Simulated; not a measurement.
# WS2 in MoS2: predicting the transmission of electrons through a thicker layer

**Method.** Plane waves with PAW datasets, r2SCAN. A layer of WS2 (3R layers) is set into MoS2 (3R layers), which serves as both leads, on a net of side 3.17 Å (strains of 0.0 and 0.0 % against typed lattice constants near PBE's; against this functional's own they differ, even in sign), with spacings from relaxations of each crystal under D3(BJ); the joins are as laid, not relaxed. T is the transmission of one spin for electrons 0.15 eV into the lead's conduction band (from the first grid energy with a channel), at one wavevector off the zone centre across the current, summed over the channels open there; d is the cell's length less the lead's stretch. The conduction offset, layer less lead, is +0.30 eV between the band edges, whatever their valley.

The runs shown:

```
 stack (planes)  d (Å)     T
MoS2 12 / WS2 3   6.18  0.55
MoS2 12 / WS2 6  12.37  0.18
```

Q: A further stack, MoS2 12 / WS2 9, has d = 18.56 Å. Fit T ∝ exp(−βd) to the rows shown and predict its T.

A: Through two points, β = ln(0.55 / 0.18) / (12.37 − 6.18) = 1.12 / 6.19 = 0.180 Å⁻¹. From the last point shown, T = 0.18 × exp(−0.180 × 6.19) = 0.059.

**The withheld run.** The run gave T = 0.0523. The prediction is 1.13 times that, too high by 13 %.

**Limits.** The energy is tied to a grid of 0.06 eV, and to each cell's own Fermi level, so its depth in the band drifts by up to a step between stacks, which bends ln T. Semilocal functionals make gaps too small, often by an eV or more, which enters masses, offsets and β. No spin-orbit coupling. Series are chosen for lead steps under 40 meV (30 for wells), a barrier that blocks and a steady trend in the rows shown; the data set holds 236 series of this kind, and not all pass.

Measured cost of this study's runs, whether or not they are used above, all on 4 threads of AMD EPYC 9R45 (Zen 5), shared host:

| run | level | formula | atoms | k-mesh | cutoff | runs | wall time |
| --- | --- | --- | --- | --- | --- | --- | --- |
| cell relaxation | r2SCAN+D3(BJ) | WS2 | 9 | 8×8×2 | 500 eV | 1 | 7.8 s |
| SCF and bands | r2SCAN | WS2 | 9 | 12×12×2 | 500 eV | 1 | 13 s |
| cell relaxation | r2SCAN+D3(BJ) | MoS2 | 9 | 8×8×2 | 500 eV | 1 | 7.4 s |
| SCF and bands | r2SCAN | MoS2 | 9 | 12×12×2 | 500 eV | 1 | 13 s |
| SCF and transmission | r2SCAN | Mo4WS10 | 15 | 12×12×1 | 500 eV | 1 | 16 s |
| SCF and transmission | r2SCAN | Mo2WS6 | 18 | 12×12×1 | 500 eV | 1 | 11 s |
| SCF, transmission and DOS | r2SCAN | Mo4W3S14 | 21 | 12×12×1 | 500 eV | 2 | 33 to 35 s each |
| align-bands (post-processing) | r2SCAN | Mo4W3S14 | 21 | – | – | 1 | 0.06 s |
| relaxation of atoms | r2SCAN+D3(BJ) | Mo4W3S14 | 21 | 12×12×1 | 500 eV | 1 | 42 s |

[Logs are printed without paths, hosts, clocks, repeated set-up lines and the standing remarks that a program may print on its own settings, such as how far it seeks lower states.]
